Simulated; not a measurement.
Entries from a set of simulations; values are calculated unless marked as measured.

```xyz
31
Lattice="3.165 0.000 0.000 0.000 3.165 0.000 0.000 0.000 68.307" Properties=species:S:1:pos:R:3 subject="I(V) of W(100) / 4.5 Å / 1 layer V(100) / 5.5 Å / W(100)" method="plane-wave DFT, PBE, PAW files; density and current solved under bias between two reservoirs (Landauer), atoms on ideal sites; PAW set soft_1" program="unnamed code" settings_of_one_run="cutoff 420 eV, 6×6×1 k-mesh, Fermi-Dirac occupations, smearing width 0.1 eV, lead face W(100), film V(100), film layers 1, gap left 4.5 Å, gap right 5.5 Å, PAW set soft 1" cost="2 runs, 30 min in all on 4 threads of Intel Xeon Platinum 8259CL at 2.50GHz (Skylake/Cascade Lake), shared host (the runs of this entry)" notes="This run has no spin polarisation, although V can carry a moment. The program’s warnings: xc potential rough in thin density. On every other k-point the current without the probe differs by up to 63 % (at 0.5 V), so these currents give the order of magnitude alone. Spin-orbit coupling is left out, which matters for W." conductance_at_0_v_with_the_probe="6.8e13 S/m²" current_density_at_0p5_v_with_the_probe="2.93e13 A/m²" voltage_drop_at_0p5_v_with_the_probe="0.465 V"
W     0.000    0.000    7.000
W     1.582    1.582    8.582
W     0.000    0.000   10.165
W     1.582    1.582   11.747
W     0.000    0.000   13.330
W     1.582    1.582   14.912
W     0.000    0.000   16.494
W     1.582    1.582   18.077
W     0.000    0.000   19.659
W     1.582    1.582   21.242
W     0.000    0.000   22.824
W     1.582    1.582   24.406
W     0.000    0.000   25.989
W     1.582    1.582   27.571
W     0.000    0.000   29.154
V     1.582    1.582   33.654
W     0.000    0.000   39.154
W     1.582    1.582   40.736
W     0.000    0.000   42.318
W     1.582    1.582   43.901
W     0.000    0.000   45.483
W     1.582    1.582   47.066
W     0.000    0.000   48.648
W     1.582    1.582   50.230
W     0.000    0.000   51.813
W     1.582    1.582   53.395
W     0.000    0.000   54.978
W     1.582    1.582   56.560
W     0.000    0.000   58.142
W     1.582    1.582   59.725
W     0.000    0.000   61.307
```

[Logs are printed without paths, hosts, clocks, repeated set-up lines and the standing remarks that a program may print on its own settings, such as how far it seeks lower states.]

[Hosts, paths, dates, database ids (printed as entryN), source tags and the programs' standing remarks are cut or masked in the printed files.]
